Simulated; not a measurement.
# Charge trapping in glassy 58SiO2-42ZnO (mol %) (67 atoms), part 3 of 4

Does an extra electron or hole in glassy 58SiO2-42ZnO (mol %) (67 atoms) stay spread out, or do the atoms trap it?

Kohn-Sham DFT, PBE, PAW (set soft_1), plane waves.

The cell: 15 Si, 11 Zn and 41 O. The quench rate of 500 K/ps is orders of magnitude faster than experiment. The starting topology of bonds comes from the classical model. The Brillouin zone is sampled at Γ only, in a cell whose shortest periodic width is 10 Å.

So far. Step 6 (An extra electron, atoms relaxed): The relaxation converged after 7 steps, 0.0428 eV below its start, with a largest force component of 0.044 eV/Å. Step 6 (An extra electron, atoms relaxed): An extra electron, atoms relaxed: the energy stands 6.13 eV above that of the reference, with a moment of 0.86 μB.

### Step 7. An extra electron, levels at the relaxed geometry

A single point at the new geometry gives levels and spin density.

Input file input.yaml:

```yaml
crystal:
  lattice:
    - [9.78013, 0.0, 0.0]
    - [0.0, 9.78013, 0.0]
    - [0.0, 0.0, 9.78013]
  atoms:
    - { symbol: Si, position: [0.17489, 0.68469, 0.09232] }
    - { symbol: Si, position: [0.12005, 0.9583, 0.57586] }
    - { symbol: Si, position: [0.06791, 0.15751, 0.33197] }
    - { symbol: Si, position: [0.82629, 0.09601, 0.1564] }
    - { symbol: Si, position: [0.47455, 0.26848, 0.89748] }
    - { symbol: Si, position: [0.6597, 0.34635, 0.14093] }
    [... 55 atom lines left out ...]
    - { symbol: O, position: [0.00769, 0.97028, 0.69578] }
    - { symbol: O, position: [0.78159, 0.75198, 0.02247] }
    - { symbol: O, position: [0.52702, 0.87721, 0.99508] }
    - { symbol: O, position: [0.06966, 0.28753, 0.87251] }
    - { symbol: O, position: [0.07927, 0.74884, 0.21524] }
    - { symbol: O, position: [0.34799, 0.2232, 0.00363] }
total_charge: -1
kpoints:
  mp_grid: { grid: [1, 1, 1] }
hamiltonian:
  xc: pbe
  pseudopotentials: { kind: paw, paw: { folder: soft_1 } }
scf:
  occupations: { method: fermi_dirac, width: 0.01 }
  lower_state_search: "off"
output:
  forces: true
  stress: true
  populations: true
  dos:
    method: { smearing: { sigma: 0.1 } }
    de: 0.1
    projected: { site_lists: { O: [O], Si: [Si], Zn: [Zn] } }
  eigenvalues: true
  write_density: true
  write_potential: true
  volumetric_format: npy
magnetization:
  spin_polarized: true
  initial_magnetization: 1
```

On the command line:

```console
dft run input.yaml --threads 4 --pin off --max-ram 8192MiB --backend cpu --events-out ev --progress --plain --runs-dir out
```

Numbers of over 12 decimals in the logs are rounded to 6 here.

The log of the run:

```text
[...]
Crystal: 67 atoms, lattice volume = 935.479 Å³
Basis set: ecut = 420 eV, 18325 PW (Γ), exchange–correlation on 144×144×144 points (8 copies of the dense FFT grid, shifted against one another)
Bands: 287, of which v1, the nominal top of the filled ones, is band 220 counted from 1 (219 counted from 0)
Symmetry: 1 space group operations
[...]
k-points: 1
[...]
Starting moments: Σ|m| = 1 μB on 67 of 67 sites
[...]
SCF iter   1: F=—  HF=-69383.479993 eV  |F-HF|=—  |Δ(HF+E_count)|=         —  Δρ=5.61e-2 (↑5.48e-2 ↓5.61e-2)  dr2=1.02e2  dr2_m=2.18e-2  M=1.000 μB ∫|m|=1.007 μB  β_m=1.00  ethr=3.10e-3  ⟨swp⟩=6.0  Hψ=2524  notcnv=0  defer=38
[...]
SCF iter  17: F=-69352.646699 eV  HF=-69352.646699 eV  |F-HF|=1.19e-9  |Δ(HF+E_count)|=   2.72e-8  Δρ=4.75e-7 (↑4.75e-7 ↓4.17e-7)  dr2=5.19e-9  dr2_m=2.20e-10  M=0.863 μB ∫|m|=0.903 μB  ethr=3.77e-12  ⟨swp⟩=6.5  Hψ=3523  notcnv=0
SCF 1 converged in 17 iterations: F = -69352.646699 eV  dr2 = 5.19e-9
[...]
SCF converged after 17 iterations
Magnetization: 0.8630 μB (219.9315 up, 219.0685 down)
Absolute magnetization: 0.9152 μB (∫|ρ↑−ρ↓|, with the PAW one-centre terms)
[...]
Per-site moments (μB) at R_I (Å): [(0.00173961, 0.668835), (0.0013334, 0.664732), (0.000770302, 0.664950), (0.00101697, 0.652959), (0.00221856, 0.663877), [...]
Free energy (F): -69352.646699 eV
[...]
Internal energy: -69352.641705 eV  (E = F + TS)
E sigma→0 (E₀):  -69352.644202 eV
Entropy (-TS):   -0.004994 eV (-0.075 meV/atom)
Fermi energy:    6.096127 eV
[...]
--- Forces (eV/Å), atoms counted from 1 ---
  atom   1  Si     0.01942061    -0.01648405     0.00084066
  atom   2  Si     0.01460606    -0.00098660     0.00465813
  atom   3  Si    -0.00481929    -0.00931668    -0.00283403
  atom   4  Si     0.00276441    -0.01365647    -0.01981292
  atom   5  Si     0.02675569     0.00189695    -0.01763815
  atom   6  Si     0.00486006     0.01195006    -0.00215908
  atom   7  Si    -0.00300267     0.02001862     0.00199760
  atom   8  Si    -0.00587491    -0.02391948     0.01169484
  atom   9  Si     0.00009967    -0.00910137    -0.01663973
  atom  10  Si     0.00165684     0.00394534    -0.00930890
  atom  11  Si    -0.00372544    -0.00550031     0.00212975
  atom  12  Si    -0.00867955    -0.02151856     0.00794657
  atom  13  Si    -0.00242291     0.00826924     0.01597572
  atom  14  Si    -0.00536137     0.00180407     0.01498748
[...]
atom  66  O     -0.01098917    -0.00137825     0.00989955
  atom  67  O     -0.01229002     0.00713244    -0.00962219
  max |Σ_I F_I| component: 7.56e-6 eV/Å
--- Stress (GPa, compression-positive) ---
        0.223628       0.319785       1.936584
        0.319782       0.397696      -1.668885
        1.936586      -1.668884      -0.342840
  P = ⅓ Tr σ = 0.0928 GPa (0.928 kbar)
--- Band table (eV) ---
[...]
--- Löwdin populations: 67 sites ---
  site symbol       q [e]    m [muB]
     0     Si      2.4258     0.0170
     1     Si      2.3907     0.0084
     2     Si      2.3147     0.0059
[...]
66      O      6.8131     0.0047
  spilling = 0.011253 (of n_electrons = 439.000000)
```

The job ended after 21 s (4 threads of Intel Xeon at 2.60GHz (Ice Lake), shared host; peak memory 1.8 GiB).

An extra electron, levels at the relaxed geometry: the energy stands 6.13 eV above that of the reference, with a moment of 0.86 μB.

The levels nearest the highest filled one (over half full), pooled over k-points and spins:

```tsv
level less the highest filled one (eV)	occupation
-2.85	1
-2.78	1
-2.78	1
0	0.932
0.0522	0.068
1.37	0
1.44	0
1.78	0
```

Spin density in the ac plane at fractional y = 0.081, with atoms of Si and Zn and O within 0.2 Å of it.

Values in units of 1e-3 e/Å³, 13 rows by 16 columns, each cell a mean:
```
 1.6  1.2 -0.2 -0.2  0.4  0.8  0.8  0.8  0.7  0.6  0.8  0.9  0.7  0.0 -0.2  0.3
-0.1  0.7  0.6  0.1  0.3  0.6  0.7  0.4  0.3  0.8  1.8  2.5  1.9  1.0  1.1  1.0
 0.8  1.4  1.3  0.6  0.6  0.9  0.8  0.0 -0.1  0.8  3.6  4.3  4.4  1.8  1.2  1.5
 0.4  0.8  0.9  0.6  0.7  1.7  2.5  1.1  0.4  2.1  3.2  3.1  2.9  2.3  0.6  0.4
 0.3  0.6  0.8  0.7  1.0  2.7  1.2  0.7  2.1  2.0  2.8  1.5  3.2  2.2  0.7  0.3
 0.4  0.3  0.3  0.5  1.1  2.1  0.6  0.9  1.4  0.3  0.4  1.6  2.0  1.2  0.7  0.5
 0.2  1.3  3.0  0.2  0.4  0.5  0.4  0.7  0.2  0.6  0.8  1.0  0.9  0.6  0.5  0.4
 0.2  0.3  0.6  0.0  0.2  0.1  0.6  1.9  0.3  1.8  2.1  1.4  0.7  0.4  0.3  0.3
 0.2  0.7  0.8  0.4  0.2  0.2  0.1  0.2  0.8  1.0  1.2  0.8  0.4  0.2  0.0  0.3
 0.1  0.6  0.5  0.2  0.2  0.2  0.2  0.4  0.7  0.5  0.2  0.3  0.0  0.0  0.7  2.7
 0.2  0.3  0.2  0.3  0.2  0.0  0.0  0.2  0.3  0.1  0.1  0.2  0.1  0.3  0.3  0.2
 0.4  0.6  1.2  1.5  0.5  0.5  0.3  0.2  0.2  0.2  0.2  0.8  1.8  1.1  0.5  0.2
 0.5  0.8  0.8  0.9  0.9  1.4  0.9  0.5  0.4  0.4  0.5  0.9  1.2  0.1 -1.1 -0.1
```
Columns run along a (9.8 Å), rows up along c (9.8 Å). Atoms in or near the plane, at fractional coordinates: Si at (0.83, 0.16), Si at (0.26, 0.08), Zn at (0.02, 0.85), Zn at (0.71, 0.71), Zn at (0.43, 0.61), O at (0.13, 0.47), O at (0.94, 0.28).

### Step 8. Neutral at the geometry of the electron

The neutral cell at the new geometry gives the energy of that geometry without the charge.

input.yaml, the sections that differ from step 7:

```yaml
crystal:
  lattice:
    - [9.78013, 0.0, 0.0]
    - [0.0, 9.78013, 0.0]
    - [0.0, 0.0, 9.78013]
  atoms:
    [... the 67 atom lines of step 7 ...]
scf:
  occupations: { method: fixed }
output:
  forces: true
  stress: true
  populations: true
  dos:
    method: { smearing: { sigma: 0.1 } }
    de: 0.1
    projected: { site_lists: { O: [O], Si: [Si], Zn: [Zn] } }
  eigenvalues: true
# kpoints, hamiltonian: as in step 7
# total_charge: removed
# magnetization: removed
```

The log of the run:

```text
[...]
Crystal: 67 atoms, lattice volume = 935.479 Å³
Basis set: ecut = 420 eV, 18325 PW (Γ), exchange–correlation on 144×144×144 points (8 copies of the dense FFT grid, shifted against one another)
Bands: 286, of which v1, the nominal top of the filled ones, is band 219 counted from 1 (218 counted from 0)
Symmetry: 1 space group operations
[...]
k-points: 1
[...]
SCF iter   1: F=—  HF=-69392.919510 eV  |F-HF|=—  |Δ(HF+E_count)|=         —  Δρ=1.17e-1  dr2=1.09e2  ethr=3.10e-3  ⟨swp⟩=5.0  Hψ=1103  notcnv=0  defer=63
[...]
SCF iter  14: F=-69358.720316 eV  HF=-69358.720316 eV  |F-HF|=1.08e-9  |Δ(HF+E_count)|=   2.55e-9  Δρ=1.56e-6  dr2=1.68e-8  ethr=2.28e-11  ⟨swp⟩=17.0  Hψ=1924  notcnv=0
SCF 1 converged in 14 iterations: F = -69358.720316 eV  dr2 = 1.68e-8
[...]
SCF converged after 14 iterations
Free energy (F): -69358.720316 eV
[...]
Internal energy: -69358.720316 eV  (E = F + TS)
E sigma→0 (E₀):  -69358.720316 eV
Fermi energy:    3.344311 eV
[...]
--- Forces (eV/Å), atoms counted from 1 ---
  atom   1  Si     0.09208963     0.15749291     0.21280306
  atom   2  Si    -0.03425072     0.03850082    -0.22880621
  atom   3  Si    -0.05164538    -0.02003876     0.03061549
  atom   4  Si    -0.01146627     0.06883920     0.15940589
  atom   5  Si     0.13691092    -0.00696514     0.10673925
  atom   6  Si    -0.00504556    -0.06655387     0.06023293
  atom   7  Si    -0.03120818     0.07543820    -0.12781873
  atom   8  Si     0.05342008     0.02534453    -0.04582555
  atom   9  Si     0.03028795     0.08101342     0.06186791
  atom  10  Si    -0.01994234     0.00954235     0.10958933
  atom  11  Si     0.13617812    -0.06660832     0.02252901
  atom  12  Si     0.03106987    -0.02524924     0.19474631
  atom  13  Si    -0.08148050    -0.03354606     0.09744403
  atom  14  Si    -0.01936702    -0.02653426    -0.02036458
[...]
atom  66  O      0.02266588    -0.08926258    -0.18356388
  atom  67  O     -0.06931398     0.07454818    -0.11126438
  max |Σ_I F_I| component: 2.40e-5 eV/Å
--- Stress (GPa, compression-positive) ---
       -0.383149       0.331154       2.013038
        0.331151      -0.213665      -1.869717
        2.013041      -1.869717      -0.959174
  P = ⅓ Tr σ = -0.5187 GPa (-5.187 kbar)
--- Band table (eV) ---
[...]
--- Löwdin populations: 67 sites ---
  site symbol       q [e]
     0     Si      2.4065
     1     Si      2.3759
     2     Si      2.3031
[...]
66      O      6.8085
  spilling = 0.011177 (of n_electrons = 438.000000)
```

Wall time 9.2 s (4 threads); peak memory 1.2 GiB.

Neutral at the geometry of the electron: the energy stands 0.0538 eV above that of the reference.

### Step 9. An extra hole, atoms held

The electron count changes by one with the atoms held: a vertical process, on a uniform background, with spin and a narrow Fermi–Dirac smearing. Its energy against the neutral cell hangs on the program's zero of potential.

input.yaml: that of step 8 with these lines changed.

```diff
@@ -6,3 +6,4 @@
   atoms:
-    [... the 67 atom lines of step 7 ...]
+    [... the 67 atom lines of step 4 ...]
+total_charge: 1
 kpoints:
@@ -13,3 +14,4 @@
 scf:
-  occupations: { method: fixed }
+  occupations: { method: fermi_dirac, width: 0.01 }
+  lower_state_search: "off"
 output:
@@ -23 +25,7 @@
   eigenvalues: true
+  write_density: true
+  write_potential: true
+  volumetric_format: npy
+magnetization:
+  spin_polarized: true
+  initial_magnetization: 1
```

The log of the run:

```text
[...]
Crystal: 67 atoms, lattice volume = 935.479 Å³
Basis set: ecut = 420 eV, 18325 PW (Γ), exchange–correlation on 144×144×144 points (8 copies of the dense FFT grid, shifted against one another)
Bands: 286, of which v1, the nominal top of the filled ones, is band 219 counted from 1 (218 counted from 0)
Symmetry: 1 space group operations
[...]
k-points: 1
[...]
Starting moments: Σ|m| = 1 μB on 67 of 67 sites
[...]
SCF iter   1: F=—  HF=-69400.813626 eV  |F-HF|=—  |Δ(HF+E_count)|=         —  Δρ=6.23e-2 (↑6.11e-2 ↓6.23e-2)  dr2=1.24e2  dr2_m=5.37e-2  M=0.573 μB ∫|m|=0.621 μB  β_m=0.30  ethr=3.10e-3  ⟨swp⟩=6.0  Hψ=2522  notcnv=0  defer=44
[...]
SCF iter   3: F=—  HF=-69362.813330 eV  |F-HF|=—  |Δ(HF+E_count)|=    9.48e0  Δρ=1.68e-2 (↑1.35e-2 ↓1.68e-2)  dr2=6.91e0  dr2_m=1.41e-1  M=0.661 μB ∫|m|=0.733 μB  β_m=0.30  ethr=3.10e-3  ⟨swp⟩=3.0  Hψ=1062  notcnv=0  defer=124
[...]
SCF iter  12: F=—  HF=-69361.902131 eV  |F-HF|=—  |Δ(HF+E_count)|=   3.37e-4  Δρ=1.01e-3 (↑6.17e-4 ↓1.01e-3)  dr2=9.79e-3  dr2_m=3.92e-3  M=1.000 μB ∫|m|=1.096 μB  β_m=0.30  ethr=1.01e-5  ⟨swp⟩=3.0  Hψ=789  notcnv=0  defer=120
[...]
SCF iter  14: F=—  HF=-69361.904054 eV  |F-HF|=—  |Δ(HF+E_count)|=   1.51e-3  Δρ=1.53e-3 (↑5.07e-4 ↓1.53e-3)  dr2=3.12e-2  dr2_m=6.55e-3  M=1.000 μB ∫|m|=1.102 μB  β_m=0.06  ethr=2.24e-6  ⟨swp⟩=3.0  Hψ=837  notcnv=0  defer=120
[...]
SCF iter  29: F=-69361.908435 eV  HF=-69361.908435 eV  |F-HF|=2.98e-9  |Δ(HF+E_count)|=  2.33e-10  Δρ=5.27e-7 (↑1.38e-7 ↓5.27e-7)  dr2=4.16e-9  dr2_m=7.03e-10  M=1.000 μB ∫|m|=1.124 μB  β_m=0.55  ethr=6.15e-12  ⟨swp⟩=5.0  Hψ=2704  notcnv=0
SCF iter  30: F=-69361.908435 eV  HF=-69361.908435 eV  |F-HF|=9.75e-10  |Δ(HF+E_count)|=  3.78e-10  Δρ=2.66e-7 (↑1.16e-7 ↓2.66e-7)  dr2=1.33e-9  dr2_m=1.02e-10  M=1.000 μB ∫|m|=1.124 μB  ethr=1.00e-12  ⟨swp⟩=5.0  Hψ=2808  notcnv=0
SCF 1 converged in 30 iterations: F = -69361.908435 eV  dr2 = 1.33e-9
[...]
SCF converged after 30 iterations
Magnetization: 1.0000 μB (219.0000 up, 218.0000 down)
Absolute magnetization: 1.1249 μB (∫|ρ↑−ρ↓|, with the PAW one-centre terms)
[...]
Per-site moments (μB) at R_I (Å): [(-4.144792809452181e-6, 0.667490), (-0.00065686, 0.665386), (-6.41203547941612e-5, 0.664146), (-0.000451267, 0.652807), (-3.0452747799459344e-5, [...]
Free energy (F): -69361.908435 eV
[...]
Internal energy: -69361.904708 eV  (E = F + TS)
E sigma→0 (E₀):  -69361.906572 eV
Entropy (-TS):   -0.003727 eV (-0.056 meV/atom)
Fermi energy:    2.983436 eV
[...]
Σ components = -69361.908435   (vs F -69361.908435, Δ=0.00e0)
--- Forces (eV/Å), atoms counted from 1 ---
  atom   1  Si     0.04145969    -0.06438048     0.02608025
  atom   2  Si     0.23067029    -0.03296558    -0.50817366
  atom   3  Si     0.01547838     0.12107829    -0.03880025
  atom   4  Si     0.93827656     0.40354449    -0.10529344
[...]
atom  67  O     -0.03178852    -0.09826956     0.01125254
  max |Σ_I F_I| component: 1.06e-5 eV/Å
--- Stress (GPa, compression-positive) ---
        0.339075       0.494043       1.951920
        0.494040       0.349439      -1.805655
        1.951922      -1.805654      -0.378297
  P = ⅓ Tr σ = 0.1034 GPa (1.034 kbar)
--- Band table (eV) ---
[...]
--- Löwdin populations: 67 sites ---
  site symbol       q [e]    m [muB]
     0     Si      2.3930    -0.0000
     1     Si      2.3597    -0.0048
     2     Si      2.2967    -0.0005
[...]
66      O      6.8075     0.0005
  spilling = 0.011037 (of n_electrons = 437.000000)
```

The job ended after 30 s (4 threads; peak memory 1.8 GiB; 1.9 min of CPU time).

An extra hole, atoms held: the energy stands 3.13 eV below that of the reference, with a moment of 1.00 μB.

The levels nearest the highest filled one (over half full), pooled over k-points and spins:

```tsv
level less the highest filled one (eV)	occupation
-0.119	1
-0.107	1
-0.0856	1
0	0.954
0.0607	0.046
3.22	0
3.23	0
4.59	0
```

Spin density in the ac plane at fractional y = 0.083, with atoms of Si and Zn and O within 0.2 Å of it.

Ten even steps from '0' (0.00 e/Å³) to '9' (0.11 e/Å³), each cell a mean:
```
000000000000000000000000000
000000000000000000000000000
451000000000000000000000000
981000000000000000000000001
110000000000000000000000000
000000000000000000000000000
000000000000000000121000000
000000000000000000010000000
000000000001000000000000000
000000000001100000000000000
000000000000000000000000000
000000000000000000000000000
000000000000110000000000000
000000000000220000000000000
000000000000000000000000000
000000000000000000000000000
000000000000000000000000000
000000000000000000100000000
000000000000000003740000000
000000000000000004950000000
000000000000000001210000000
000000000000000000000000000
000000000000000000000000000
000000000000000000000000120
```
Columns run along a (9.8 Å), rows up along c (9.8 Å). Atoms in or near the plane, at fractional coordinates: Si at (0.83, 0.16), Si at (0.26, 0.08), Zn at (0.02, 0.85), Zn at (0.71, 0.71), Zn at (0.43, 0.61), O at (0.13, 0.47), O at (0.94, 0.28).

### Step 10. An extra hole, atoms relaxed

The atoms now respond to the charge; the energy gained comes from screening by the atoms, from trapping if the charge localises, and from any strain left in the reference.

Input and log are left out; they have the form of those shown for this kind of step.

The job ended after 2.7 min (4 threads of Intel Xeon at 2.60GHz (Ice Lake), shared host; peak memory 1.8 GiB; 10 min of CPU time).

The relaxation converged after 13 steps, 0.130 eV below its start, with a largest force component of 0.048 eV/Å.

An extra hole, atoms relaxed: the energy stands 3.26 eV below that of the reference, with a moment of 1.00 μB.

(Part 3 of 4 ends here.)

[Logs are printed without paths, hosts, clocks, repeated set-up lines and the standing remarks that a program may print on its own settings, such as how far it seeks lower states.]

[Hosts, paths, dates, database ids (printed as entryN), source tags and the programs' standing remarks are cut or masked in the printed files.]
